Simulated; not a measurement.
# KLiCl2 (invented, alpha-NaFeO2 type): doping and the phonons, part 2 of 3

Aim: how do added electrons or holes change the phonons of KLiCl2 (invented, alpha-NaFeO2 type)? The cell was relaxed beforehand at this level; its volume lies 1.0 % over that of the starting entry.

DFT PBE, scalar-relativistic, plane waves, PAW.

So far. Step 2 (Tight relaxation): Little changed from the start: no atom moved by 0.005 Å and no cell edge by 0.1 %. The relaxed cell has a = 4.030, c = 20.580 Å (conventional setting).

### 5. Ground state, charge -0.16 e/cell

The input, input.yaml:

```yaml
crystal:
  lattice:
    - [2.0148672464, 1.163284147, 6.8600455834]
    - [-2.0148672464, 1.163284147, 6.8600455834]
    - [0.0, -2.3265682942, 6.8600455833]
  atoms:
    - { symbol: Li, position: [1.0, 0.0, 0.0] }
    - { symbol: K, position: [0.5, 0.5, 0.5] }
    - { symbol: Cl, position: [0.2653089208, 0.2653089208, 0.2653089208] }
    - { symbol: Cl, position: [0.7346910792, 0.7346910792, 0.7346910792] }
total_charge: -0.16
kpoints:
  mp_grid: { grid: [9, 9, 9] }
hamiltonian:
  xc: pbe
scf:
  occupations: { method: fermi_dirac, width: 0.05 }
  n_extra_bands: 10
output:
  forces: true
  stress: true
  eigenvalues: true
  populations: true
```

Command:

```console
> dft run input.yaml --threads 4 --pin off --max-ram 8192MiB --backend cpu --events-out ev --progress --plain --runs-dir out
```

Numbers of over 12 decimals in the logs are rounded to 6 here.

Output:

```text
[...]
Crystal: 4 atoms, lattice volume = 96.474 Å³
Basis set: ecut = 420 eV, 1901 PW (Γ), FFT grids on a1−a3, a2−a3, a3, exchange–correlation on 54×54×100 points (8 copies of the dense FFT grid, shifted against one another)
Bands: 24, of which v1, the nominal top of the filled ones, is band 13 counted from 1 (12 counted from 0)
Symmetry: 12 space group operations
[...]
k-point 2: bands = [... 9 lower, 0.5224, 0.6510, 1.0575, 1.0942, 7.3469, 8.4079, 9.4445, 10.1142, ... 7 higher]
  k-point 84: bands = [... 9 lower, 0.8697, 0.8791, 0.9850, 1.0377, 7.4595, 8.1367, 8.3503, 9.8999, ... 7 higher]
--- Löwdin populations: 4 sites ---
  site symbol       q [e]
     0     Li      2.3425
     1      K      8.3286
     2     Cl      7.6802
     3     Cl      7.6802
  spilling = 0.004912 (of n_electrons = 26.160000)
[key lines of the parts left out:]
SCF converged after 8 iterations
Free energy (F): -3907.684731 eV
Fermi energy:    7.166650 eV
P = ⅓ Tr σ = 0.2962 GPa (2.962 kbar)
```

Elapsed: 3.2 s, on 4 threads of Arm Neoverse V1, shared host; peak memory 0.48 GiB; 12 s of CPU time.

### 6. Phonons, charge -0.16 e/cell

input.yaml: that of step 5 with these lines changed.

```diff
@@ -19,5 +19,4 @@
 output:
-  forces: true
-  stress: true
   eigenvalues: true
-  populations: true
+phonons:
+  method: dfpt
```

Output:

```text
[...]
Crystal: 4 atoms, lattice volume = 96.474 Å³
Basis set: ecut = 420 eV, 1901 PW (Γ), exchange–correlation on 100×100×100 points (8 copies of the dense FFT grid, shifted against one another)
Bands: 24, of which v1, the nominal top of the filled ones, is band 13 counted from 1 (12 counted from 0)
Symmetry: 12 space group operations
k-points: 205 of 729 (irreducible under 2 space group operations, time reversal used)
[...]
k-point 1: bands = [... 9 lower, 0.7926, 0.9476, 1.1305, 1.1529, 6.5906, 8.2166, 9.0529, 10.0189, ... 7 higher]
  k-point 2: bands = [... 9 lower, 0.5223, 0.6509, 1.0574, 1.0941, 7.3469, 8.4080, 9.4444, 10.1141, ... 7 higher]
  k-point 204: bands = [... 9 lower, 0.8696, 0.8790, 0.9849, 1.0376, 7.4595, 8.1367, 8.3502, 9.8999, ... 7 higher]
[...]
ASR residual: 3.972e-5 → 0.000e0 eV/Å²; symmetrization residual: 7.950e-7 eV/Å²
  ASR residual per site (eV/Å²): 1.67e-5 3.97e-5 2.11e-5 2.11e-5
[...]
[key lines of the parts left out:]
SCF converged after 12 iterations
Free energy (F): -3907.684731 eV
Fermi energy:    7.166641 eV
```

Run time: 1.9 min. Hardware: 4 threads; peak memory 1.5 GiB; 7.2 min of CPU time.

### 7. Self-consistent run, charge -0.04 e/cell

input.yaml: that of step 6 with these lines changed.

```diff
@@ -10,3 +10,3 @@
     - { symbol: Cl, position: [0.7346910792, 0.7346910792, 0.7346910792] }
-total_charge: -0.16
+total_charge: -0.04
 kpoints:
@@ -19,4 +19,5 @@
 output:
+  forces: true
+  stress: true
   eigenvalues: true
-phonons:
-  method: dfpt
+  populations: true
```

Output:

```text
[...]
Crystal: 4 atoms, lattice volume = 96.474 Å³
Basis set: ecut = 420 eV, 1901 PW (Γ), FFT grids on a1−a3, a2−a3, a3, exchange–correlation on 54×54×100 points (8 copies of the dense FFT grid, shifted against one another)
Bands: 24, of which v1, the nominal top of the filled ones, is band 13 counted from 1 (12 counted from 0)
Symmetry: 12 space group operations
[...]
k-point 2: bands = [... 9 lower, 0.5698, 0.6962, 1.0916, 1.1363, 7.4538, 8.5027, 9.5191, 10.1807, ... 7 higher]
  k-point 84: bands = [... 9 lower, 0.9123, 0.9235, 1.0267, 1.0794, 7.5693, 8.2341, 8.4280, 9.9531, ... 7 higher]
--- Löwdin populations: 4 sites ---
  site symbol       q [e]
     0     Li      2.3209
     1      K      8.2593
     2     Cl      7.6696
     3     Cl      7.6696
  spilling = 0.004636 (of n_electrons = 26.040000)
[key lines of the parts left out:]
SCF converged after 7 iterations
Free energy (F): -3908.524339 eV
Fermi energy:    6.754912 eV
P = ⅓ Tr σ = 0.0650 GPa (0.650 kbar)
```

Wall time 3 s (4 threads); peak memory 0.47 GiB; 11 s of CPU time.

### 8. Phonons, charge -0.04 e/cell

input.yaml: that of step 7 with these lines changed.

```diff
@@ -19,5 +19,4 @@
 output:
-  forces: true
-  stress: true
   eigenvalues: true
-  populations: true
+phonons:
+  method: dfpt
```

Output:

```text
[...]
Crystal: 4 atoms, lattice volume = 96.474 Å³
Basis set: ecut = 420 eV, 1901 PW (Γ), exchange–correlation on 100×100×100 points (8 copies of the dense FFT grid, shifted against one another)
Bands: 24, of which v1, the nominal top of the filled ones, is band 13 counted from 1 (12 counted from 0)
Symmetry: 12 space group operations
k-points: 205 of 729 (irreducible under 2 space group operations, time reversal used)
[...]
k-point 1: bands = [... 9 lower, 0.8366, 0.9919, 1.1728, 1.1867, 6.6993, 8.3185, 9.1236, 10.0616, ... 7 higher]
  k-point 2: bands = [... 9 lower, 0.5697, 0.6961, 1.0916, 1.1362, 7.4537, 8.5026, 9.5191, 10.1807, ... 7 higher]
  k-point 204: bands = [... 9 lower, 0.9122, 0.9235, 1.0267, 1.0793, 7.5692, 8.2340, 8.4280, 9.9531, ... 7 higher]
[...]
ASR residual: 2.985e-5 → 0.000e0 eV/Å²; symmetrization residual: 8.557e-7 eV/Å²
  ASR residual per site (eV/Å²): 2.98e-5 2.09e-5 5.55e-6 5.55e-6
[...]
[key lines of the parts left out:]
SCF converged after 11 iterations
Free energy (F): -3908.524339 eV
Fermi energy:    6.754806 eV
```

Wall time 1.9 min (4 threads); peak memory 1.5 GiB; 7.1 min of CPU time.

### 9. Self-consistent run, charge 0 e/cell

input.yaml: that of step 8 with these lines changed.

```diff
@@ -10,3 +10,2 @@
     - { symbol: Cl, position: [0.7346910792, 0.7346910792, 0.7346910792] }
-total_charge: -0.04
 kpoints:
@@ -19,4 +18,5 @@
 output:
+  forces: true
+  stress: true
   eigenvalues: true
-phonons:
-  method: dfpt
+  populations: true
```

Output:

```text
[...]
Crystal: 4 atoms, lattice volume = 96.474 Å³
Basis set: ecut = 420 eV, 1901 PW (Γ), FFT grids on a1−a3, a2−a3, a3, exchange–correlation on 54×54×100 points (8 copies of the dense FFT grid, shifted against one another)
Bands: 23, of which v1, the nominal top of the filled ones, is band 13 counted from 1 (12 counted from 0)
Symmetry: 12 space group operations
[...]
k-point 2: bands = [... 9 lower, 0.5863, 0.7118, 1.1042, 1.1509, 7.4923, 8.5363, 9.5453, 10.2041, ... 6 higher]
  k-point 84: bands = [... 9 lower, 0.9273, 0.9389, 1.0413, 1.0939, 7.6091, 8.2678, 8.4553, 9.9724, ... 6 higher]
--- Löwdin populations: 4 sites ---
  site symbol       q [e]
     0     Li      2.3127
     1      K      8.2363
     2     Cl      7.6661
     3     Cl      7.6661
  spilling = 0.004570 (of n_electrons = 26.000000)
[key lines of the parts left out:]
SCF converged after 6 iterations
Free energy (F): -3908.790109 eV
Fermi energy:    3.921837 eV
P = ⅓ Tr σ = 0.0001 GPa (0.001 kbar)
```

The job ended after 2.6 s (4 threads; peak memory 0.47 GiB).

At this level the gap is 5.19 eV on the k-mesh of the self-consistent run, which can miss the band edges.

### 10. Phonons, charge 0 e/cell

input.yaml: that of step 9 with these lines changed.

```diff
@@ -18,5 +18,4 @@
 output:
-  forces: true
-  stress: true
   eigenvalues: true
-  populations: true
+phonons:
+  method: dfpt
```

Output:

```text
[...]
Crystal: 4 atoms, lattice volume = 96.474 Å³
Basis set: ecut = 420 eV, 1901 PW (Γ), exchange–correlation on 100×100×100 points (8 copies of the dense FFT grid, shifted against one another)
Bands: 23, of which v1, the nominal top of the filled ones, is band 13 counted from 1 (12 counted from 0)
Symmetry: 12 space group operations
k-points: 205 of 729 (irreducible under 2 space group operations, time reversal used)
[...]
k-point 1: bands = [... 9 lower, 0.8519, 1.0073, 1.1876, 1.1992, 6.7385, 8.3541, 9.1488, 10.0774, ... 6 higher]
  k-point 2: bands = [... 9 lower, 0.5863, 0.7118, 1.1042, 1.1509, 7.4923, 8.5363, 9.5453, 10.2041, ... 6 higher]
  k-point 204: bands = [... 9 lower, 0.9273, 0.9389, 1.0413, 1.0939, 7.6091, 8.2678, 8.4553, 9.9724, ... 6 higher]
[...]
ASR residual: 2.959e-5 → 0.000e0 eV/Å²; symmetrization residual: 9.284e-7 eV/Å²
  ASR residual per site (eV/Å²): 7.10e-6 1.74e-5 2.96e-5 2.96e-5
[...]
[key lines of the parts left out:]
SCF converged after 8 iterations
Free energy (F): -3908.790109 eV
Fermi energy:    3.921837 eV
```

The job ended after 1.8 min (4 threads; peak memory 1.5 GiB).

### 11. Ground state, charge 0.04 e/cell

input.yaml: that of step 10 with these lines changed.

```diff
@@ -10,2 +10,3 @@
     - { symbol: Cl, position: [0.7346910792, 0.7346910792, 0.7346910792] }
+total_charge: 0.04
 kpoints:
@@ -18,4 +19,5 @@
 output:
+  forces: true
+  stress: true
   eigenvalues: true
-phonons:
-  method: dfpt
+  populations: true
```

Output:

```text
[...]
Crystal: 4 atoms, lattice volume = 96.474 Å³
Basis set: ecut = 420 eV, 1901 PW (Γ), FFT grids on a1−a3, a2−a3, a3, exchange–correlation on 54×54×100 points (8 copies of the dense FFT grid, shifted against one another)
Bands: 23, of which v1, the nominal top of the filled ones, is band 13 counted from 1 (12 counted from 0)
Symmetry: 12 space group operations
[...]
k-point 2: bands = [... 9 lower, 0.5679, 0.6905, 1.0825, 1.1280, 7.5060, 8.5504, 9.5558, 10.2195, ... 6 higher]
  k-point 84: bands = [... 9 lower, 0.9064, 0.9164, 1.0193, 1.0713, 7.6223, 8.2743, 8.4682, 9.9904, ... 6 higher]
--- Löwdin populations: 4 sites ---
  site symbol       q [e]
     0     Li      2.3110
     1      K      8.2340
     2     Cl      7.6496
     3     Cl      7.6496
  spilling = 0.004461 (of n_electrons = 25.960000)
[key lines of the parts left out:]
SCF converged after 6 iterations
Free energy (F): -3908.843617 eV
Fermi energy:    1.275116 eV
P = ⅓ Tr σ = 0.2081 GPa (2.081 kbar)
```

Elapsed: 2.7 s, on 4 threads; peak memory 0.47 GiB.

### 12. Phonons, charge 0.04 e/cell

input.yaml: that of step 11 with these lines changed.

```diff
@@ -19,5 +19,4 @@
 output:
-  forces: true
-  stress: true
   eigenvalues: true
-  populations: true
+phonons:
+  method: dfpt
```

Output:

```text
[...]
Crystal: 4 atoms, lattice volume = 96.474 Å³
Basis set: ecut = 420 eV, 1901 PW (Γ), exchange–correlation on 100×100×100 points (8 copies of the dense FFT grid, shifted against one another)
Bands: 23, of which v1, the nominal top of the filled ones, is band 13 counted from 1 (12 counted from 0)
Symmetry: 12 space group operations
k-points: 205 of 729 (irreducible under 2 space group operations, time reversal used)
[...]
k-point 1: bands = [... 9 lower, 0.8298, 0.9855, 1.1643, 1.1768, 6.7526, 8.3641, 9.1626, 10.0959, ... 6 higher]
  k-point 2: bands = [... 9 lower, 0.5678, 0.6904, 1.0824, 1.1279, 7.5060, 8.5504, 9.5557, 10.2195, ... 6 higher]
  k-point 204: bands = [... 9 lower, 0.9064, 0.9163, 1.0192, 1.0712, 7.6223, 8.2742, 8.4682, 9.9905, ... 6 higher]
[...]
ASR residual: 4.671e-5 → 0.000e0 eV/Å²; symmetrization residual: 8.703e-7 eV/Å²
  ASR residual per site (eV/Å²): 2.22e-5 1.68e-5 4.67e-5 4.67e-5
[...]
[key lines of the parts left out:]
SCF converged after 9 iterations
Free energy (F): -3908.843617 eV
Fermi energy:    1.275027 eV
```

Elapsed: 1.8 min, on 4 threads; peak memory 1.5 GiB; 6.9 min of CPU time.

### 13. Ground state, charge 0.16 e/cell

input.yaml: that of step 12 with these lines changed.

```diff
@@ -10,3 +10,3 @@
     - { symbol: Cl, position: [0.7346910792, 0.7346910792, 0.7346910792] }
-total_charge: 0.04
+total_charge: 0.16
 kpoints:
@@ -19,4 +19,5 @@
 output:
+  forces: true
+  stress: true
   eigenvalues: true
-phonons:
-  method: dfpt
+  populations: true
```

Output:

```text
[...]
Crystal: 4 atoms, lattice volume = 96.474 Å³
Basis set: ecut = 420 eV, 1901 PW (Γ), FFT grids on a1−a3, a2−a3, a3, exchange–correlation on 54×54×100 points (8 copies of the dense FFT grid, shifted against one another)
Bands: 23, of which v1, the nominal top of the filled ones, is band 13 counted from 1 (12 counted from 0)
Symmetry: 12 space group operations
[...]
k-point 2: bands = [... 9 lower, 0.5113, 0.6256, 1.0160, 1.0582, 7.5471, 8.5926, 9.5874, 10.2650, ... 6 higher]
  k-point 84: bands = [... 9 lower, 0.8427, 0.8479, 0.9521, 1.0025, 7.6620, 8.2933, 8.5076, 10.0434, ... 6 higher]
--- Löwdin populations: 4 sites ---
  site symbol       q [e]
     0     Li      2.3058
     1      K      8.2271
     2     Cl      7.6000
     3     Cl      7.6000
  spilling = 0.004142 (of n_electrons = 25.840000)
[key lines of the parts left out:]
SCF converged after 6 iterations
Free energy (F): -3908.986973 eV
Fermi energy:    1.129773 eV
P = ⅓ Tr σ = 0.8401 GPa (8.401 kbar)
```

Elapsed: 2.8 s, on 4 threads; peak memory 0.47 GiB.

(Part 2 of 3 ends here.)

[Launcher and loader lines and one remark on files are left out of these logs.]

[Logs are printed without paths, hosts, clocks, repeated set-up lines and the standing remarks that a program may print on its own settings, such as how far it seeks lower states.]

[Hosts, paths, dates, database ids (printed as entryN), source tags and the programs' standing remarks are cut or masked in the printed files.]
